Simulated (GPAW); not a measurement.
# Screening of a field by 1T-HfTe2 monolayer

How does 1T-HfTe2 monolayer screen a perpendicular field?

Calculated with GPAW 26.7.0; GPAW, PAW setups; layer in a repeated cell with vacuum, relaxation of atoms and in-plane cell, in the first sound run; inputs show where later runs differ.

Most raw output is cut from this account.

**1. Set-up**

The cell holds 3 atoms: 2 Te and 1 Hf. Cell: a = 3.970 Å, b = 3.970 Å, c = 21.793 Å, α = 90.0°, β = 90.0°, γ = 120.0°. Vacuum lies along c.

**2. Relaxation**

Forces are removed first; all later runs use this geometry.

run.py reads:

```python
import json
import numpy as np
from ase import Atoms
from ase.filters import FrechetCellFilter
from ase.optimize import BFGS
from gpaw import GPAW, PW

slab = Atoms(
    ['Te', 'Hf', 'Te'],
    positions=[
        [1.98500, 1.14604, 9.00000],
        [0.00000, 0.00000, 10.89657],
        [-0.00000, 2.29208, 12.79315]],
    cell=[[3.97, 0.0, 0.0], [-1.985, 3.43812, 0.0], [0.0, 0.0, 21.7931]],
    pbc=[True, True, True])

slab.calc = GPAW(mode=PW(600), xc='PBE', kpts={'size': (9, 9, 1), 'gamma': True},
                 occupations={'name': 'fermi-dirac', 'width': 0.05}, nbands='160%',
                 convergence={'density': 1e-05}, maxiter=200,
                 symmetry={'tolerance': 1e-3}, txt='slab.txt')
result = {}
# The in-plane cell is free; stress needs a cell that repeats along all three vectors
path = []
opt = BFGS(FrechetCellFilter(slab, mask=[1, 1, 0, 0, 0, 1]), maxstep=0.2)
opt.attach(lambda: path.append((slab.get_potential_energy(), slab.positions.tolist(), slab.get_forces().tolist())))
result['relaxed'] = bool(opt.run(fmax=0.02, steps=45))
result['path'] = path
result['cell'] = slab.cell.tolist()
print('in-plane lattice', slab.cell.cellpar().round(4)[[0, 1, 5]])
energy = slab.get_potential_energy()
fermi = slab.calc.get_fermi_level()
v = slab.calc.get_electrostatic_potential().mean((0, 1)) - fermi
n = slab.calc.get_pseudo_density().mean((0, 1))
L = slab.cell[2, 2]
z = np.arange(len(v)) * L / len(v)
low, high = slab.positions[:, 2].min(), slab.positions[:, 2].max()
below, above = np.interp([low - 6.8, high + 6.8], z, v)
slopes = [np.interp(x, z, np.gradient(v, z)) for x in (low - 6.8, high + 6.8)]
eps = np.array([[slab.calc.get_eigenvalues(k, s) for k in range(len(slab.calc.get_ibz_k_points()))]
                for s in range(slab.calc.get_number_of_spins())]) - fermi
top, bottom = eps[eps < 0].max(), eps[eps > 0].min()
dipole = slab.get_dipole_moment()[2]
print(f'energy {energy:.4f} eV, Fermi level {fermi:.4f} eV, dipole {dipole:.5f} e A')
print(f'potential 6.8 A off the faces, from the Fermi level: lower {below:.4f} eV, upper {above:.4f} eV')
print(f'slope of the potential there: lower {slopes[0]:.5f}, upper {slopes[1]:.5f} eV/A')
print(f'nearest levels on the mesh: {top:.4f} and {bottom:.4f} eV')
print('magnetic moment', round(slab.get_magnetic_moment(), 3))
result.update(energy=energy, fermi=fermi, dipole=dipole, below=below, above=above, slopes=slopes, edges=[top, bottom],
              z=z.tolist(), v=v.tolist(), n=n.tolist(), positions=slab.positions.tolist(),
              forces=slab.get_forces(apply_constraint=False).tolist(), moments=slab.get_magnetic_moments().tolist())
json.dump(result, open('result.json', 'w'))
```

On the command line:

```bash
$ OMP_NUM_THREADS=1 OPENBLAS_NUM_THREADS=1 python run.py
```

It took 5.7 min on 1 thread of Arm Neoverse V2, shared host; peak memory 0.4 GiB.

This step gave:

| Property | Result |
| --- | --- |
| dipole along the normal | -1.37e-4 e·Å |
| levels nearest the Fermi level on the mesh | -0.2086, 0.03816 eV from the Fermi level |

The electrostatic potential energy of an electron (without an applied field's), less the Fermi level, planar mean by z:

```csv
z (Å),"electrostatic potential energy of an electron (without an applied field's), less the Fermi level, planar mean (eV)"
0,4.77
1,4.77
2,4.77
3,4.77
4,4.78
5,4.78
6,4.77
7,4.65
8,2.62
9,-14.4
10,-4.32
11,-14.0
12,-5.48
13,-10.2
14,3.56
15,4.70
16,4.77
17,4.77
18,4.77
19,4.77
20,4.77
21,4.77
```

The pseudo valence density, planar mean oscillates, so the rows of the table below give means over windows of 1 Å about each position, cut where the curve ends. Its maxima inside the range that stand out by 2 % of the span (Å: e/Å³): 8.5: 0.236, 11.0: 0.751, 13.3: 0.236. Its minima: 9.1: 0.100, 12.7: 0.100.

The pseudo valence density, planar mean by z; means over each step:

```csv
z (Å),"pseudo valence density, planar mean (e/Å³)"
5,2.8e-5
6,4.7e-4
7,0.00792
8,0.104
9,0.180
10,0.327
11,0.604
12,0.281
13,0.177
14,0.0669
15,0.00446
16,2.6e-4
17,1.6e-5
```

The relaxation lowered the energy of the cell by 0.136 eV (energies extrapolated to zero smearing; the optimiser's log prints free energies). The largest force left on a free atom is 6.5e-5 eV/Å.

**3. The slab's potential**

With the geometry fixed, the planar mean of the potential gives the vacuum level on each side.

This step: GPAW, PAW setups; slab in vacuum (GPAW 26.7.0).

The cell differs from the one that the last finished run ended in (c 21.793 → 21.537 Å).

Edit run.py of step 2 so:

```diff
@@ -3,4 +3,2 @@
 from ase import Atoms
-from ase.filters import FrechetCellFilter
-from ase.optimize import BFGS
 from gpaw import GPAW, PW
@@ -10,21 +8,14 @@
     positions=[
-        [1.98500, 1.14604, 9.00000],
-        [0.00000, 0.00000, 10.89657],
-        [-0.00000, 2.29208, 12.79315]],
-    cell=[[3.97, 0.0, 0.0], [-1.985, 3.43812, 0.0], [0.0, 0.0, 21.7931]],
-    pbc=[True, True, True])
+        [1.98823, 1.14790, 9.00000],
+        [-0.00000, 0.00000, 10.76837],
+        [-0.00000, 2.29581, 12.53675]],
+    cell=[[3.97645, 0.0, 0.0], [-1.98823, 3.44371, 0.0], [0.0, 0.0, 21.5368]],
+    pbc=[True, True, False])
 
-slab.calc = GPAW(mode=PW(600), xc='PBE', kpts={'size': (9, 9, 1), 'gamma': True},
+slab.calc = GPAW(mode=PW(400), xc='PBE', kpts={'size': (9, 9, 1), 'gamma': True},
                  occupations={'name': 'fermi-dirac', 'width': 0.05}, nbands='160%',
                  convergence={'density': 1e-05}, maxiter=200,
+                 poissonsolver={'dipolelayer': 'xy'},
                  symmetry={'tolerance': 1e-3}, txt='slab.txt')
 result = {}
-# The in-plane cell is free; stress needs a cell that repeats along all three vectors
-path = []
-opt = BFGS(FrechetCellFilter(slab, mask=[1, 1, 0, 0, 0, 1]), maxstep=0.2)
-opt.attach(lambda: path.append((slab.get_potential_energy(), slab.positions.tolist(), slab.get_forces().tolist())))
-result['relaxed'] = bool(opt.run(fmax=0.02, steps=45))
-result['path'] = path
-result['cell'] = slab.cell.tolist()
-print('in-plane lattice', slab.cell.cellpar().round(4)[[0, 1, 5]])
 energy = slab.get_potential_energy()
```

The job ended after 23 s (1 thread; peak memory 0.21 GiB).

Numbers from this step:

- dipole along the normal: -0.001346 e·Å
- levels nearest the Fermi level on the mesh: -0.2082, 0.03814 eV from the Fermi level
- upper work function: 4.778 eV
- lower work function: 4.769 eV

Table of electrostatic potential energy of an electron (without an applied field's), less the Fermi level, planar mean by z:

z (Å), electrostatic potential energy of an electron (without an applied field's), less the Fermi level, planar mean (eV) and a bar from the least value:
```
        0        4.8 ##############################
        1        4.8 ##############################
        2        4.8 ##############################
        3        4.8 ##############################
        4        4.8 ##############################
        5        4.8 ##############################
        6        4.8 ##############################
        7        4.6 ##############################
        8        1.7 #########################
        9      -15.4 
       10       -4.7 ################
       11      -12.5 ####
       12       -7.3 ############
       13       -7.0 #############
       14        3.9 #############################
       15        4.7 ##############################
       16        4.8 ##############################
       17        4.8 ##############################
       18        4.8 ##############################
       19        4.8 ##############################
       20        4.8 ##############################
       21        4.8 ##############################
```

The pseudo valence density, planar mean oscillates, so the rows of the table below give means over windows of 1 Å about each position, cut where the curve ends. Its maxima inside the range that stand out by 2 % of the span (Å: e/Å³): 8.4: 0.233, 10.8: 0.772, 13.1: 0.233. Its minima: 9.0: 0.103, 12.5: 0.103.

Table of pseudo valence density, planar mean by z; means over each step:

```csv
z (Å),"pseudo valence density, planar mean (e/Å³)"
5,4.1e-5
6,6.9e-4
7,0.0117
8,0.129
9,0.186
10,0.366
11,0.572
12,0.258
13,0.178
14,0.0498
15,0.00321
16,1.8e-4
17,1.1e-5
```

The potential is flat to 8.5e-5 eV/Å where it is read, so the vacuum is wide enough.

**4. In a field**

A uniform field along the normal polarises the slab; the atoms stay fixed, so this is the electronic response alone.

Edit run.py of step 3 so:

```diff
@@ -4,2 +4,3 @@
 from gpaw import GPAW, PW
+from gpaw.external import ConstantElectricField
 
@@ -18,2 +19,3 @@
                  poissonsolver={'dipolelayer': 'xy'},
+                 external=ConstantElectricField(-0.2, [0, 0, 1]),
                  symmetry={'tolerance': 1e-3}, txt='slab.txt')
```

Elapsed: 82 s, on 1 thread; peak memory 0.31 GiB.

This step gave:

```yaml
dipole_along_the_normal: -0.09147 e·Å
levels_nearest_the_fermi_level_on_the_mesh: -0.2083, 0.03815 eV from the Fermi level
potential_below_the_slab_the_applied_field_s_own_ramp_left_out: 4.172 eV from the Fermi level
potential_above_the_slab_the_applied_field_s_own_ramp_left_out: 5.381 eV from the Fermi level
```

The electrostatic potential energy of an electron (without an applied field's), less the Fermi level, planar mean by z:

z (Å), electrostatic potential energy of an electron (without an applied field's), less the Fermi level, planar mean (eV) and a bar from the least value:
```
        0        4.8 #############################
        1        4.2 ############################
        2        4.2 ############################
        3        4.2 ############################
        4        4.2 ############################
        5        4.2 ############################
        6        4.2 ############################
        7        4.0 ############################
        8        1.2 ########################
        9      -15.7 
       10       -4.8 ###############
       11      -12.5 #####
       12       -7.0 ############
       13       -6.5 #############
       14        4.5 #############################
       15        5.3 ##############################
       16        5.4 ##############################
       17        5.4 ##############################
       18        5.4 ##############################
       19        5.4 ##############################
       20        5.4 ##############################
       21        5.4 ##############################
```

The dipole is now -0.0915 e Å, against -0.0013 in the run without a field.

**5. In a field**

Edit run.py of step 4 so:

```diff
@@ -19,3 +19,3 @@
                  poissonsolver={'dipolelayer': 'xy'},
-                 external=ConstantElectricField(-0.2, [0, 0, 1]),
+                 external=ConstantElectricField(-0.1, [0, 0, 1]),
                  symmetry={'tolerance': 1e-3}, txt='slab.txt')
```

It took 83 s on 1 thread; peak memory 0.31 GiB.

This step gave:

* dipole along the normal: -0.04572 e·Å
* levels nearest the Fermi level on the mesh: -0.2083, 0.03813 eV from the Fermi level
* potential below the slab, the applied field's own ramp left out: 4.472 eV from the Fermi level
* potential above the slab, the applied field's own ramp left out: 5.076 eV from the Fermi level

Electrostatic potential energy of an electron (without an applied field's), less the Fermi level, planar mean against z:

```csv
z (Å),"electrostatic potential energy of an electron (without an applied field's), less the Fermi level, planar mean (eV)"
0,4.77
1,4.47
2,4.47
3,4.47
4,4.47
5,4.47
6,4.46
7,4.30
8,1.44
9,-15.5
10,-4.77
11,-12.5
12,-7.16
13,-6.75
14,4.22
15,5.02
16,5.07
17,5.08
18,5.08
19,5.08
20,5.08
21,5.08
```

The dipole is now -0.0457 e Å, against -0.0013 in the run without a field.

**6. Field on**

Edit run.py of step 5 so:

```diff
@@ -19,3 +19,3 @@
                  poissonsolver={'dipolelayer': 'xy'},
-                 external=ConstantElectricField(-0.1, [0, 0, 1]),
+                 external=ConstantElectricField(-0.05, [0, 0, 1]),
                  symmetry={'tolerance': 1e-3}, txt='slab.txt')
```

Wall time 78 s (1 thread); peak memory 0.31 GiB.

Table of electrostatic potential energy of an electron (without an applied field's), less the Fermi level, planar mean by z:

z (Å), electrostatic potential energy of an electron (without an applied field's), less the Fermi level, planar mean (eV) and a bar from the least value:
```
        0        4.8 ##############################
        1        4.6 ##############################
        2        4.6 ##############################
        3        4.6 ##############################
        4        4.6 ##############################
        5        4.6 ##############################
        6        4.6 ##############################
        7        4.4 #############################
        8        1.6 #########################
        9      -15.4 
       10       -4.7 ################
       11      -12.5 ####
       12       -7.2 ############
       13       -6.9 #############
       14        4.1 #############################
       15        4.9 ##############################
       16        4.9 ##############################
       17        4.9 ##############################
       18        4.9 ##############################
       19        4.9 ##############################
       20        4.9 ##############################
       21        4.9 ##############################
```

**7. In a field**

Edit run.py of step 6 so:

```diff
@@ -19,3 +19,3 @@
                  poissonsolver={'dipolelayer': 'xy'},
-                 external=ConstantElectricField(-0.05, [0, 0, 1]),
+                 external=ConstantElectricField(0.05, [0, 0, 1]),
                  symmetry={'tolerance': 1e-3}, txt='slab.txt')
```

The job ended after 78 s (1 thread; peak memory 0.31 GiB).

Electrostatic potential energy of an electron (without an applied field's), less the Fermi level, planar mean against z:

```csv
z (Å),"electrostatic potential energy of an electron (without an applied field's), less the Fermi level, planar mean (eV)"
0,4.77
1,4.92
2,4.92
3,4.92
4,4.92
5,4.92
6,4.91
7,4.74
8,1.82
9,-15.3
10,-4.66
11,-12.5
12,-7.34
13,-7.07
14,3.80
15,4.58
16,4.62
17,4.62
18,4.62
19,4.62
20,4.62
21,4.62
```

**8. Field on**

Edit run.py of step 7 so:

```diff
@@ -19,3 +19,3 @@
                  poissonsolver={'dipolelayer': 'xy'},
-                 external=ConstantElectricField(0.05, [0, 0, 1]),
+                 external=ConstantElectricField(0.1, [0, 0, 1]),
                  symmetry={'tolerance': 1e-3}, txt='slab.txt')
```

Wall time 82 s (1 thread); peak memory 0.31 GiB.

Electrostatic potential energy of an electron (without an applied field's), less the Fermi level, planar mean against z:

```csv
z (Å),"electrostatic potential energy of an electron (without an applied field's), less the Fermi level, planar mean (eV)"
0,4.77
1,5.08
2,5.08
3,5.08
4,5.08
5,5.08
6,5.06
7,4.89
8,1.95
9,-15.2
10,-4.62
11,-12.6
12,-7.40
13,-7.18
14,3.66
15,4.43
16,4.47
17,4.47
18,4.47
19,4.47
20,4.47
21,4.47
```

The dipole is now 0.0457 e Å, against -0.0013 in the run without a field.

**9. In a field**

Edit run.py of step 8 so:

```diff
@@ -19,3 +19,3 @@
                  poissonsolver={'dipolelayer': 'xy'},
-                 external=ConstantElectricField(0.1, [0, 0, 1]),
+                 external=ConstantElectricField(0.2, [0, 0, 1]),
                  symmetry={'tolerance': 1e-3}, txt='slab.txt')
```

Run time: 82 s. Hardware: 1 thread; peak memory 0.31 GiB.

The dipole is now 0.0915 e Å, against -0.0013 in the run without a field.

**10. Field on**

Edit run.py of step 9 so:

```diff
@@ -19,3 +19,3 @@
                  poissonsolver={'dipolelayer': 'xy'},
-                 external=ConstantElectricField(0.2, [0, 0, 1]),
+                 external=ConstantElectricField(0.3, [0, 0, 1]),
                  symmetry={'tolerance': 1e-3}, txt='slab.txt')
```

Wall time 78 s (1 thread); peak memory 0.31 GiB.

The dipole is now 0.137 e Å, against -0.0013 in the run without a field.

**11. The series**

The members are put on one axis.

This step: induced dipole against applied field (GPAW 26.7.0).

Table of dipole along the normal by field:

```csv
field (V/Å),dipole along the normal (e·Å)
-0.200,-0.0915
-0.100,-0.0457
-0.050,-0.0229
0.000,-0.00135
0.050,0.0229
0.100,0.0457
0.200,0.0915
0.300,0.137
```

**12. Results**

| Property | Result |
| --- | --- |
| work function, upper and lower face | 4.778 and 4.769 eV |
| dipole along the normal | -0.0013 e Å, near the numerical noise |
| induced dipole per field | 0.457 e Å per V/Å |
| out-of-plane polarisability per area, α/(ε0 A) | 6.04 Å |

In words: The field induces 0.457 e Å per V/Å, a polarisable thickness α/(ε0 A) of 6.04 Å beside 3.54 Å between the outermost nuclei. A perfect conductor would give the distance between its two image planes; a dielectric of thickness t gives t(1 - 1/ε). The induced dipole is linear in the field over this range. The small printed dipole stands for a step of 18 meV from the lower to the upper face, and the probes find 8.5 meV; values this small are near the numerical noise of both. The layer's cell and atoms come from the relaxation; spin-orbit coupling and temperature are left out.

[Logs are printed without paths, hosts, clocks, repeated set-up lines and the standing remarks that a program may print on its own settings, such as how far it seeks lower states.]

[Hosts, paths, dates, database ids (printed as entryN), source tags and the programs' standing remarks are cut or masked in the printed files.]
